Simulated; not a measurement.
# What AlAs (model cell, started as CsCl type) distorts into, part 3 of 3

Aim: this structure of AlAs (model cell, started as CsCl type) is to be tested for unstable modes, and one is followed downhill.

DFT PBE, scalar-relativistic, plane waves, PAW; PAW set soft_1.

So far. Step 5 (Energy along the mode, all amplitudes (two of the runs …): The lowest of the steps tried is at 0.32 Å, 16.9 meV/atom below the parent; the bottom of the well need not coincide with a step. Step 7 (The new phase in its own primitive cell): The largest force component left is 0.081 meV/Å and the pressure is 0.000 GPa, within the tolerances set. The cell now holds 18.21 Å³/atom. The relaxed cell has a = 4.662, c = 23.216 Å (conventional setting).

The structure was built from a prototype and need not be the compound's stable phase.

**8. Modes of the new phase, k-mesh 9×9×9**

A relaxed structure may still be a saddle point, so its zone-centre modes are computed. No field response is asked, since the mesh shows no gap.

Contents of input.yaml:

```yaml
crystal:
  lattice:
    - [2.3309982597, 1.3458024727, 7.7387478185]
    - [-2.3309982597, 1.3458024727, 7.7387478185]
    - [0.0, -2.6916049454, 7.7387478185]
  atoms:
    - { symbol: Al, position: [0.1319216694, 0.1319216694, 0.1319216694] }
    - { symbol: Al, position: [0.8680783306, 0.8680783306, 0.8680783306] }
    - { symbol: Al, position: [0.6158307562, 0.6158307562, 0.6158307562] }
    - { symbol: Al, position: [0.3841692438, 0.3841692438, 0.3841692438] }
    - { symbol: As, position: [0.2700444042, 0.2700444042, 0.2700444042] }
    - { symbol: As, position: [0.0, 0.0, 0.0] }
    - { symbol: As, position: [0.7299555958, 0.7299555958, 0.7299555958] }
    - { symbol: As, position: [0.5, 0.5, 0.5] }
kpoints:
  mp_grid: { grid: [9, 9, 9] }
hamiltonian:
  xc: pbe
  pseudopotentials: { kind: paw, paw: { folder: soft_1 } }
scf:
  occupations: { method: methfessel_paxton, width: 0.2 }
output:
  eigenvalues: true
phonons:
  method: dfpt
```

Command:

```bash
$ dft run input.yaml --threads 4 --pin off --max-ram 10240MiB --backend cpu --events-out ev --progress --plain --runs-dir out
```

Numbers of over 12 decimals in the logs are rounded to 6 here.

The program printed:

```text
[...]
Crystal: 8 atoms, lattice volume = 145.662 Å³
Basis set: ecut = 420 eV, 2851 PW (Γ), exchange–correlation on 120×120×120 points (8 copies of the dense FFT grid, shifted against one another)
Bands: 44, of which v1, the nominal top of the filled ones, is band 36 counted from 1 (35 counted from 0)
Symmetry: 12 space group operations
k-points: 205 of 729 (irreducible under 2 space group operations, time reversal used)
[...]
SCF iter   1: F=—  HF=-21574.011393 eV  |F-HF|=—  |Δ(HF+E_count)|=         —  Δρ=2.22e-2  dr2=1.34e0  ethr=3.10e-3  ⟨swp⟩=7.1  Hψ=36086  notcnv=0
[...]
SCF iter  13: F=-21573.749371 eV  HF=-21573.749371 eV  |F-HF|=0.00e0  |Δ(HF+E_count)|=  3.64e-12  S|Δr|=    0.00e0  Δρ=2.28e-8  dr2=5.42e-13  ethr=1.00e-12  ⟨swp⟩=10.4  Hψ=44707  notcnv=0
SCF 1 converged in 13 iterations: F = -21573.749371 eV  dr2 = 5.42e-13
[...]
DFPT response loops at Γ: preconditioner auto → Kerker (q_TF=auto, 2.426 Å⁻¹) (partly filled bands, converged f_vac=0.000); β = 1.00, the filter's whole step (`scf.mixing.beta` (0.50) is not read by the response loops under this deck's `scf.mixing.preconditioner`; to damp them name `kerker` or `kerker_dos`, under which they read `scf.mixing.beta`, and type it under 1.00, their step now; both keys bind the ground state too); Broyden in place of MSR1
SCF converged after 13 iterations
[...]
Free energy (F): -21573.749371 eV
[...]
Internal energy: -21573.752214 eV  (E = F + TS)
E sigma→0 (E₀):  -21573.750082 eV
Entropy (-TS):   0.002842 eV (0.355 meV/atom)
Fermi energy:    9.742404 eV
[...]
--- Band table (eV; the first three rows and the last of 205) ---
  k-point 0: bands = [... 32 lower, 7.0239, 8.3669, 8.8460, 9.0266, 9.0266, 9.0928, 9.1747, 9.1747, ... 4 higher]
  k-point 1: bands = [... 32 lower, 7.5500, 7.8503, 8.2609, 8.8664, 8.9940, 9.1986, 9.6498, 10.1920, ... 4 higher]
  k-point 2: bands = [... 32 lower, 7.9809, 8.0330, 8.6509, 9.1031, 9.6630, 10.1154, 10.3592, 10.7234, ... 4 higher]
  k-point 204: bands = [... 32 lower, 7.5111, 7.8988, 8.1873, 8.6271, 9.0112, 9.1220, 10.0395, 11.0632, ... 4 higher]
--- Phonons (Γ-DFPT): 10 representative perturbations + reference, on 205 of 729 k-points (Σ response iterations 33) ---
  k mesh reduced under 2 symmetry operations, with k and −k counted as one. Each operation leaves every solved perturbation unchanged. A smaller set is not used because it would not reduce the number of displacements times k-points to solve
  ASR residual: 4.098e-5 → 0.000e0 eV/Å²; symmetrization residual: 1.273e-5 eV/Å²
  ASR residual per site (eV/Å²): 4.10e-5 4.10e-5 3.79e-5 3.79e-5 2.64e-5 3.30e-5 2.64e-5 2.95e-5
  Γ frequencies (cm⁻¹): -116.95 0.00 0.00 0.00 29.80 44.57 44.57 76.13 76.13 101.00 101.00 101.90 108.08 137.29 137.29 148.52 149.84 149.84 197.16 197.16 213.12 213.12 214.26 246.94
  non-analytic LO–TO correction: not included (Born effective charges unavailable; polar crystals: no LO–TO splitting at Γ)
```

Elapsed: 8 min, on 4 threads of Intel Xeon Platinum 8488C (Sapphire Rapids), shared host; peak memory 4.4 GiB.

Numbers from this step:

| Item | Value |
| --- | --- |
| sum-rule residual before enforcement | 4.10e-5 eV/Å² |
| point group | -3m |
| highest optical mode at the zone centre (no LO-TO term) | 246.9 cm⁻¹ |
| lowest optical zone-centre mode | -117.0 cm⁻¹ |

Patterns of degenerate modes are one choice out of their space. Modes at Γ, with each element's share of the kinetic energy (negative means imaginary):

| mode | frequency (cm⁻¹) | symmetry | Al % | As % |
| --- | --- | --- | --- | --- |
| 1 | -117.0 | A2u | 4 | 96 |
| 2 | 0.0 | acoustic | 26 | 74 |
| 3 | 0.0 | acoustic | 26 | 74 |
| 4 | 0.0 | acoustic | 26 | 74 |
| 5 | 29.8 | A2u | 84 | 16 |
| 6 | 44.6 | Eu | 37 | 63 |
| 7 | 44.6 | Eu | 37 | 63 |
| 8 | 76.1 | Eg | 17 | 83 |
| 9 | 76.1 | Eg | 17 | 83 |
| 10 | 101.0 | Eu | 18 | 82 |
| 11 | 101.0 | Eu | 18 | 82 |
| 12 | 101.9 | A1g | 62 | 38 |
| 13 | 108.1 | A1g | 53 | 47 |
| 14 | 137.3 | Eu | 41 | 59 |
| 15 | 137.3 | Eu | 41 | 59 |
| 16 | 148.5 | A2u | 5 | 95 |
| 17 | 149.8 | Eg | 97 | 3 |
| 18 | 149.8 | Eg | 97 | 3 |
| 19 | 197.2 | Eu | 77 | 23 |
| 20 | 197.2 | Eu | 77 | 23 |
| 21 | 213.1 | Eg | 86 | 14 |
| 22 | 213.1 | Eg | 86 | 14 |
| 23 | 214.3 | A2u | 81 | 19 |
| 24 | 246.9 | A1g | 86 | 14 |

Displacements in mode 1 (-117.0 cm⁻¹), the largest set to 1:
```
Al1  0.00  0.00  0.10
Al2  0.00  0.00  0.10
Al3  0.00  0.00 -0.24
Al4  0.00  0.00 -0.24
As5  0.00  0.00 -0.25
As6  0.00  0.00  1.00
As7  0.00  0.00 -0.25
As8  0.00  0.00 -0.40
```

Displacements in mode 6 (44.6 cm⁻¹), the largest set to 1:
```
Al1 -0.14  1.00  0.00
Al2 -0.14  1.00  0.00
Al3  0.04 -0.32  0.00
Al4  0.04 -0.32  0.00
As5  0.04 -0.26  0.00
As6  0.11 -0.76  0.00
As7  0.04 -0.26  0.00
As8 -0.11  0.79  0.00
```

Before it was imposed, the acoustic sum rule was missed by 4.1e-5 eV/Å². Small misses are needed for a sound result but don't prove that mesh and cutoff are converged. The lowest optical mode is imaginary, 117.0i cm⁻¹, so the energy falls along it.

**9. The phases reached**

The phases reached along the modes that were followed are set side by side.

Energies are those of the first relaxation, on the mesh of the frozen mode; space group, volume and gap are those of the last relaxation. Phases, by row:

| mode frozen in | space group | energy from parent (meV/atom) | volume (Å³/atom) | gap on mesh (eV) | lowest zone-centre optical mode (cm⁻¹) | largest shift (Å) |
| --- | --- | --- | --- | --- | --- | --- |
| parent | Pm-3m | 0 | 17.78 | 0 | – | – |
| q = (0, -0.5, -0.5), 159i cm⁻¹ | P4/nmm | -408 | 27.23 | 0.709 | 111.1 | 1.8 |
| q = (0.25, 0.25, 0.25), 119i cm⁻¹ | R-3m | -28.11 | 18.21 | 0 | -117 | 0.459 |

**10. Results**

| Property | Result |
| --- | --- |
| unstable mode of the parent | q = (0.25, 0.25, 0.25), 119i cm⁻¹ |
| depth at the lowest point sampled | 16.9 meV/atom |
| largest atomic shift at that point | 0.32 Å |
| space group reached (within 0.01 Å) | R-3m |
| energy gained over the parent (first relaxation, on the mesh of the frozen mode) | 28.1 meV/atom |
| volume per atom, phase reached | 18.2 Å³ |
| lowest optical zone-centre mode, phase reached | -117 cm⁻¹ |
| highest optical mode at the zone centre (no LO-TO term), phase reached | 247 cm⁻¹ |

What this shows: Along this mode the structure falls into R-3m, 28.1 meV/atom below the parent. At the parent's cell the well is 16.89 meV/atom deep on the steps tried, with its lowest point at a shift of 0.32 Å. Relaxing atoms and cell changes the gain by +11.22 meV/atom against the lowest step (energies at zero smearing). The new phase still has an imaginary mode at the zone centre of its cell, so it is a saddle point on the way to a lower structure. Of the 2 patterns followed to their end from this parent, this one ends 380 meV/atom above the lowest, P4/nmm. Each path keeps the symmetry of its pattern, so a lower phase may lie along a pattern not tried. With no gap, or one that is small against the smearing, the frequencies hang on the k mesh and the smearing, most of all near Kohn anomalies. The starting cell was built on a prototype and not taken from a measurement, so the phase need not exist.

[Logs are printed without paths, hosts, clocks, repeated set-up lines and the standing remarks that a program may print on its own settings, such as how far it seeks lower states.]

[Hosts, paths, dates, database ids (printed as entryN), source tags and the programs' standing remarks are cut or masked in the printed files.]
